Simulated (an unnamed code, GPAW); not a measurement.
# Mg/Hf(0001): converging a work function

Wanted: a convergence study on the slab Mg/Hf(0001).

Method: unnamed-code plane waves; slab in vacuum with a dipole correction, relaxation, in the first sound run; inputs show where later runs differ, in GPAW 26.7.0 and the unnamed code.

This is a report of a sequence of runs, with most program output left out.

## 1. Set-up

The cell holds 5 atoms: 4 Hf and 1 Mg. Its edges and angles: a = 3.200 Å, b = 3.200 Å, c = 28.500 Å, α = 90.0°, β = 90.0°, γ = 60.0°. Vacuum lies along c.

## 2. Relaxation

Forces are removed first; all later runs use this geometry. The lowest 2 atoms are held at bulk positions and keep their forces.

The input, input.yaml:

```yaml
crystal:
  lattice:
    - [3.2, 0.0, 0.0]
    - [1.6, 2.7712812921, 0.0]
    - [0.0, 0.0, 28.5003376903]
  atoms:
    - { symbol: Hf, position: [0.6666666667, 0.6666666667, 0.315785732] }
    - { symbol: Hf, position: [0.0, 0.0, 0.4045987148] }
    - { symbol: Hf, position: [0.6666666667, 0.6666666667, 0.4934116975] }
    - { symbol: Hf, position: [0.0, 0.0, 0.5822246803] }
    - { symbol: Mg, position: [0.5, 0.0, 0.684214268] }
kpoints:
  mp_grid: { grid: [11, 11, 1] }
hamiltonian:
  xc: pbe
scf:
  occupations: { method: fermi_dirac, width: 0.1 }
efield:
  axis: 3
  dipole_correction: true
  ramp_width: 0.05
relax:
  f_tol: 0.02
  max_steps: 60
  constraints: [{ sites: [0, 1] }]
output:
  write_potential: true
  write_density: true
  volumetric_format: npy
```

On the command line:

```bash
$ dft run input.yaml --threads 2 --pin off --max-ram 4096MiB --backend cpu --events-out ev --progress --plain --runs-dir out
```

It took 3.1 min on 2 threads of AMD EPYC 9R14 (Zen 4), shared host; peak memory 0.88 GiB; 6.1 min of CPU time.

The steps of the relaxation:

```csv
step,energy less that of the first step (eV),largest force component (eV/Å)
1,0.0000,0.6093
2,-0.0187,0.7593
3,-0.0576,0.0438
4,-0.0633,0.0659
5,-0.0843,0.1042
6,-0.1064,0.0796
7,-0.1174,0.0546
8,-0.1228,0.0239
9,-0.1228,0.0583
10,-0.1228,0.0240
11,-0.1228,0.0582
12,-0.1233,0.0059
13,-0.1235,0.0029
```

Relaxation steps 9, 11 were tried and not accepted.

Forces are held to the 2 operations that the run works with; a distortion that breaks them can't arise in this run.

The atoms that moved most (Å):

```csv
atom,dx,dy,dz,length
Mg5,0.000,0.925,-0.241,0.956
Hf3,0.000,0.000,0.088,0.088
```

The relaxed structure:

```cif
data_structure
_symmetry_space_group_name_H-M 'P 1'
_symmetry_Int_Tables_number 1
_cell_length_a 3.2000
_cell_length_b 3.2000
_cell_length_c 28.5003
_cell_angle_alpha 90.000
_cell_angle_beta 90.000
_cell_angle_gamma 60.000
_cell_volume 252.74
loop_
_atom_site_label
_atom_site_type_symbol
_atom_site_fract_x
_atom_site_fract_y
_atom_site_fract_z
_atom_site_occupancy
Hf1 Hf 0.66667 0.66667 0.31579 1
Hf2 Hf 0.00000 0.00000 0.40460 1
Hf3 Hf 0.66673 0.66655 0.49651 1
Hf4 Hf 0.99997 0.00007 0.58235 1
Mg5 Mg 0.33317 0.33365 0.67576 1
```

Numbers from this step:

| Item | Value |
| --- | --- |
| free energy | -64807.8022 eV |
| smearing term TS | 0.2067 eV |
| symmetry operations | 2 |
| upper work function | 4.104 eV |
| lower work function | 4.370 eV |
| dipole along the normal | 0.01301 e·Å |
| dipole field | 0.009315 V/Å |
| vacuum level above | 9.370 eV |
| vacuum level below | 9.636 eV |

The electrostatic potential energy of an electron (with the applied field's), less the Fermi level, planar mean oscillates, so the rows of the table below give means over windows of 2.67 Å about each position, cut where the curve ends. Its maxima inside the range that stand out by 2 % of the span (Å: eV): 10.2: -0.420, 12.9: -0.216, 15.4: -1.09, 18.1: 0.898. Its minima: 8.9: -13.7, 11.6: -13.6, 14.1: -13.5, 16.6: -13.5, 19.3: -11.6.

Electrostatic potential energy of an electron (with the applied field's), less the Fermi level, planar mean against z; means over each step:

```csv
z (Å),"electrostatic potential energy of an electron (with the applied field's), less the Fermi level, planar mean (eV)"
1.33,4.35
4.00,4.37
6.67,3.20
9.34,-7.20
12.02,-6.96
14.68,-7.48
17.36,-6.04
20.02,-2.79
22.70,4.03
25.37,4.10
28.04,4.12
```

The valence density, planar mean oscillates, so the rows of the table below give means over windows of 2.52 Å about each position, cut where the curve ends. Its maxima inside the range that stand out by 2 % of the span (Å: e/Å³): 9.1: 3.04, 11.6: 3.05, 14.1: 3.05, 16.6: 3.07, 19.3: 1.50. Its minima: 10.2: 0.193, 12.9: 0.176, 15.4: 0.209, 18.3: 0.112.

The valence density, planar mean by z; means over each step:

z (Å), valence density, planar mean (e/Å³) and a bar:
```
     3.78       0.00 
     6.30       0.01 
     8.82       1.14 #############################
    11.34       1.16 ##############################
    13.86       1.16 ##############################
    16.38       1.16 ##############################
    18.90       0.45 ############
    21.42       0.02 
    23.94       0.00
```

The relaxation lowered the energy of the cell by 0.124 eV.

## 3. The slab's potential

The work function is the vacuum plateau of the electrostatic potential less the Fermi level; a dipole layer lets the two faces have plateaus of their own.

This step: GPAW, PAW setups; slab in vacuum (GPAW 26.7.0).

The input, run.py:

```python
import json
import numpy as np
from ase import Atoms
from gpaw import GPAW, PW

slab = Atoms(
    ['Hf', 'Hf', 'Hf', 'Hf', 'Mg'],
    positions=[
        [3.20000, 1.84752, 9.00000],
        [-0.00000, 0.00000, 11.53120],
        [3.20000, 1.84720, 14.15064],
        [-0.00000, 0.00019, 16.59711],
        [1.60000, 0.92464, 19.25931]],
    cell=[[3.2, 0.0, 0.0], [1.6, 2.77128, 0.0], [0.0, 0.0, 28.50034]],
    pbc=[True, True, False])

slab.calc = GPAW(mode=PW(400), xc='PBE', kpts={'size': (11, 11, 1), 'gamma': True},
                 occupations={'name': 'fermi-dirac', 'width': 0.1}, nbands='140%',
                 convergence={'density': 1e-05}, maxiter=200,
                 poissonsolver={'dipolelayer': 'xy'},
                 symmetry={'tolerance': 1e-3}, txt='slab.txt')
result = {}
energy = slab.get_potential_energy()
fermi = slab.calc.get_fermi_level()
v = slab.calc.get_electrostatic_potential().mean((0, 1)) - fermi
n = slab.calc.get_pseudo_density().mean((0, 1))
L = slab.cell[2, 2]
z = np.arange(len(v)) * L / len(v)
low, high = slab.positions[:, 2].min(), slab.positions[:, 2].max()
below, above = np.interp([low - 6.8, high + 6.8], z, v)
slopes = [np.interp(x, z, np.gradient(v, z)) for x in (low - 6.8, high + 6.8)]
eps = np.array([[slab.calc.get_eigenvalues(k, s) for k in range(len(slab.calc.get_ibz_k_points()))]
                for s in range(slab.calc.get_number_of_spins())]) - fermi
top, bottom = eps[eps < 0].max(), eps[eps > 0].min()
dipole = slab.get_dipole_moment()[2]
print(f'energy {energy:.4f} eV, Fermi level {fermi:.4f} eV, dipole {dipole:.5f} e A')
print(f'potential 6.8 A off the faces, from the Fermi level: lower {below:.4f} eV, upper {above:.4f} eV')
print(f'slope of the potential there: lower {slopes[0]:.5f}, upper {slopes[1]:.5f} eV/A')
print(f'nearest levels on the mesh: {top:.4f} and {bottom:.4f} eV')
print('magnetic moment', round(slab.get_magnetic_moment(), 3))
result.update(energy=energy, fermi=fermi, dipole=dipole, below=below, above=above, slopes=slopes, edges=[top, bottom],
              z=z.tolist(), v=v.tolist(), n=n.tolist(), positions=slab.positions.tolist(),
              forces=slab.get_forces(apply_constraint=False).tolist(), moments=slab.get_magnetic_moments().tolist())
json.dump(result, open('result.json', 'w'))
```

On the command line:

```bash
$ OMP_NUM_THREADS=1 OPENBLAS_NUM_THREADS=2 python run.py
```

This step gave:

```
dipole along the normal                    : 0.01280 e·Å
levels nearest the Fermi level on the mesh : -0.008683, 0.01560 eV from the Fermi level
upper work function                        : 4.106 eV
lower work function                        : 4.376 eV
```

The electrostatic potential energy of an electron (without an applied field's), less the Fermi level, planar mean oscillates, so the rows of the table below give means over windows of 2.64 Å about each position, cut where the curve ends. Its maxima inside the range that stand out by 2 % of the span (Å: eV): 10.2: -0.416, 12.9: -0.160, 15.4: -1.04, 18.1: 0.926. Its minima: 9.0: -22.8, 11.5: -22.6, 14.1: -22.6, 16.6: -22.5, 19.3: -9.79.

The electrostatic potential energy of an electron (without an applied field's), less the Fermi level, planar mean by z; means over each step:

```csv
z (Å),"electrostatic potential energy of an electron (without an applied field's), less the Fermi level, planar mean (eV)"
1.32,4.37
3.96,4.37
6.60,3.40
9.24,-9.62
11.88,-9.40
14.52,-9.71
17.16,-8.83
19.80,-2.73
22.44,3.98
25.08,4.11
27.72,4.11
```

The pseudo valence density, planar mean oscillates, so the rows of the table below give means over windows of 2.53 Å about each position, cut where the curve ends. Its maxima inside the range that stand out by 2 % of the span (Å: e/Å³): 9.1: 1.15, 11.6: 1.15, 14.1: 1.18, 16.7: 1.15, 19.2: 1.53. Its minima: 10.3: 0.195, 12.9: 0.175, 15.4: 0.206, 18.4: 0.112.

Pseudo valence density, planar mean against z; means over each step:

z (Å), pseudo valence density, planar mean (e/Å³) and a bar:
```
     3.79       0.00 
     6.33       0.01 #
     8.86       0.51 #############################
    11.39       0.53 ##############################
    13.92       0.53 ##############################
    16.45       0.53 ##############################
    18.98       0.45 #########################
    21.51       0.02 #
    24.04       0.00
```

Force by atom:

```csv
atom,x (eV/Å),y (eV/Å),z (eV/Å),size
Hf1,0.000,0.000,0.645,0.645
Hf2,0.000,0.000,-0.657,0.657
Hf3,0.000,0.000,-0.003,0.003
Hf4,0.000,0.000,0.014,0.014
Mg5,0.000,0.000,0.000,0.000
```

The potential is flat to 1.3e-6 eV/Å where it is read, so the vacuum is wide enough. The geometry is the other program's minimum; here the largest force on a free atom is 0.014 eV/Å.

## 4. Cutoff 200

The cutoff limits how sharply the smooth valence waves can vary, which tells mostly near the atoms.

Changes to run.py since step 3:

```diff
@@ -16,3 +16,3 @@
 
-slab.calc = GPAW(mode=PW(400), xc='PBE', kpts={'size': (11, 11, 1), 'gamma': True},
+slab.calc = GPAW(mode=PW(200), xc='PBE', kpts={'size': (11, 11, 1), 'gamma': True},
                  occupations={'name': 'fermi-dirac', 'width': 0.1}, nbands='140%',
```

The run finished. A setting was moved off its sound value on purpose, so it serves as a test and not as the result.

The fault put into the input: a cutoff under that of the base run: the energy of the cell lies 2.4 eV from the base value (ecut = 200).

Side by side:

```csv
quantity,this run,sound run,difference
dipole along the normal (e·Å),0.013363,0.012800,5.6e-4
upper work function (eV),4.1090,4.1060,0.00302
lower work function (eV),4.3762,4.3758,4.5e-4
```

## 5. Cutoff 300

Changes to run.py since step 4:

```diff
@@ -16,3 +16,3 @@
 
-slab.calc = GPAW(mode=PW(200), xc='PBE', kpts={'size': (11, 11, 1), 'gamma': True},
+slab.calc = GPAW(mode=PW(300), xc='PBE', kpts={'size': (11, 11, 1), 'gamma': True},
                  occupations={'name': 'fermi-dirac', 'width': 0.1}, nbands='140%',
```

The run finished. A setting was moved off its sound value on purpose, so it serves as a test and not as the result.

The fault put into the input: a cutoff under that of the base run: the energy of the cell lies 0.40 eV from the base value (ecut = 300).

Side by side:

```csv
quantity,this run,sound run,difference
dipole along the normal (e·Å),0.013033,0.012800,2.3e-4
upper work function (eV),4.1060,4.1060,-1.2e-6
lower work function (eV),4.3776,4.3758,0.00179
```

## 6. Cutoff 700: ecut = 700

Changes to run.py since step 5:

```diff
@@ -16,3 +16,3 @@
 
-slab.calc = GPAW(mode=PW(300), xc='PBE', kpts={'size': (11, 11, 1), 'gamma': True},
+slab.calc = GPAW(mode=PW(700), xc='PBE', kpts={'size': (11, 11, 1), 'gamma': True},
                  occupations={'name': 'fermi-dirac', 'width': 0.1}, nbands='140%',
```

This step gave:

```
dipole along the normal                    : 0.01276 e·Å
levels nearest the Fermi level on the mesh : -0.008655, 0.01556 eV from the Fermi level
upper work function                        : 4.107 eV
```

The electrostatic potential energy of an electron (without an applied field's), less the Fermi level, planar mean oscillates, so the rows of the table below give means over windows of 2.61 Å about each position, cut where the curve ends. Its maxima inside the range that stand out by 2 % of the span (Å: eV): 10.3: -0.402, 12.9: -0.149, 15.4: -1.02, 18.1: 0.924. Its minima: 9.0: -22.8, 11.6: -22.6, 14.2: -22.5, 16.6: -22.6, 19.3: -9.84.

The electrostatic potential energy of an electron (without an applied field's), less the Fermi level, planar mean by z; means over each step:

z (Å), electrostatic potential energy of an electron (without an applied field's), less the Fermi level, planar mean (eV) and a bar from the least value:
```
     1.30        4.4 ##############################
     3.92        4.4 ##############################
     6.53        3.6 ############################
     9.14       -9.7 
    11.75       -9.5 
    14.36       -9.6 
    16.97       -9.2 #
    19.58       -3.1 ##############
    22.19        3.9 #############################
    24.80        4.1 #############################
    27.41        4.1 #############################
```

The pseudo valence density, planar mean oscillates, so the rows of the table below give means over windows of 2.61 Å about each position, cut where the curve ends. Its maxima inside the range that stand out by 2 % of the span (Å: e/Å³): 9.0: 1.17, 11.6: 1.17, 14.2: 1.18, 16.6: 1.18, 19.2: 1.54. Its minima: 10.3: 0.193, 12.9: 0.174, 15.3: 0.208, 18.2: 0.112.

The pseudo valence density, planar mean by z; means over each step:

z (Å), pseudo valence density, planar mean (e/Å³) and a bar:
```
     3.92       0.00 
     6.53       0.02 #
     9.14       0.51 #############################
    11.75       0.52 #############################
    14.36       0.53 ##############################
    16.97       0.50 #############################
    19.58       0.42 ########################
    22.19       0.00 
    24.80       0.00
```

Force by atom:

```csv
atom,x (eV/Å),y (eV/Å),z (eV/Å),size
Hf1,0.000,0.000,0.645,0.645
Hf2,0.000,0.000,-0.657,0.657
Hf3,0.000,0.000,-0.003,0.003
Hf4,0.000,0.000,0.014,0.014
Mg5,0.000,0.000,0.000,0.000
```

The upper face's work function is 4.107 eV, against 4.106 eV in the first plane-wave PBE run at this geometry.

## 7. K mesh 4×4

The mesh in the plane samples the bands: a metal's Fermi level needs it dense, and band edges must lie on it.

Changes to run.py since step 6:

```diff
@@ -16,3 +16,3 @@
 
-slab.calc = GPAW(mode=PW(700), xc='PBE', kpts={'size': (11, 11, 1), 'gamma': True},
+slab.calc = GPAW(mode=PW(400), xc='PBE', kpts={'size': (4, 4, 1), 'gamma': True},
                  occupations={'name': 'fermi-dirac', 'width': 0.1}, nbands='140%',
```

The run finished with changed settings (kpts = [4, 4]); it serves as a test.

The two runs compared:

```csv
quantity,this run,sound run,difference
dipole along the normal (e·Å),0.014516,0.012800,0.00172
upper work function (eV),4.0149,4.1060,-0.0912
lower work function (eV),4.3196,4.3758,-0.0562
```

The two runs differ clearly in the upper work function: 4.01 eV against 4.11 eV.

## 8. K mesh 7×7

Changes to run.py since step 7:

```diff
@@ -16,3 +16,3 @@
 
-slab.calc = GPAW(mode=PW(400), xc='PBE', kpts={'size': (4, 4, 1), 'gamma': True},
+slab.calc = GPAW(mode=PW(400), xc='PBE', kpts={'size': (7, 7, 1), 'gamma': True},
                  occupations={'name': 'fermi-dirac', 'width': 0.1}, nbands='140%',
```

The run finished with changed settings (kpts = [7, 7]); it serves as a test.

The two runs compared:

```csv
quantity,this run,sound run,difference
dipole along the normal (e·Å),0.013635,0.012800,8.3e-4
upper work function (eV),4.1085,4.1060,0.00250
lower work function (eV),4.3953,4.3758,0.0195
```

## 9. K mesh 16×16: kpts = [16, 16]

Changes to run.py since step 8:

```diff
@@ -16,3 +16,3 @@
 
-slab.calc = GPAW(mode=PW(400), xc='PBE', kpts={'size': (7, 7, 1), 'gamma': True},
+slab.calc = GPAW(mode=PW(400), xc='PBE', kpts={'size': (16, 16, 1), 'gamma': True},
                  occupations={'name': 'fermi-dirac', 'width': 0.1}, nbands='140%',
```

This step gave:

| Property | Result |
| --- | --- |
| dipole along the normal | 0.01300 e·Å |
| levels nearest the Fermi level on the mesh | -0.02512, 0.004412 eV from the Fermi level |
| upper work function | 4.104 eV |
| lower work function | 4.378 eV |

The electrostatic potential energy of an electron (without an applied field's), less the Fermi level, planar mean oscillates, so the rows of the table below give means over windows of 2.64 Å about each position, cut where the curve ends. Its maxima inside the range that stand out by 2 % of the span (Å: eV): 10.2: -0.420, 12.9: -0.158, 15.4: -1.04, 18.1: 0.922. Its minima: 9.0: -22.8, 11.5: -22.6, 14.1: -22.6, 16.6: -22.5, 19.3: -9.79.

The electrostatic potential energy of an electron (without an applied field's), less the Fermi level, planar mean by z; means over each step:

z (Å), electrostatic potential energy of an electron (without an applied field's), less the Fermi level, planar mean (eV) and a bar from the least value:
```
     1.32        4.4 ##############################
     3.96        4.4 ##############################
     6.60        3.4 ############################
     9.24       -9.6 
    11.88       -9.4 #
    14.52       -9.7 
    17.16       -8.8 ##
    19.80       -2.7 ###############
    22.44        4.0 #############################
    25.08        4.1 #############################
    27.72        4.1 #############################
```

The upper face's work function is 4.104 eV, against 4.106 eV in the first plane-wave PBE run at this geometry.

(Part 1 of 2 ends here.)

[Logs are printed without paths, hosts, clocks, repeated set-up lines and the standing remarks that a program may print on its own settings, such as how far it seeks lower states.]

[Hosts, paths, dates, database ids (printed as entryN), source tags and the programs' standing remarks are cut or masked in the printed files.]
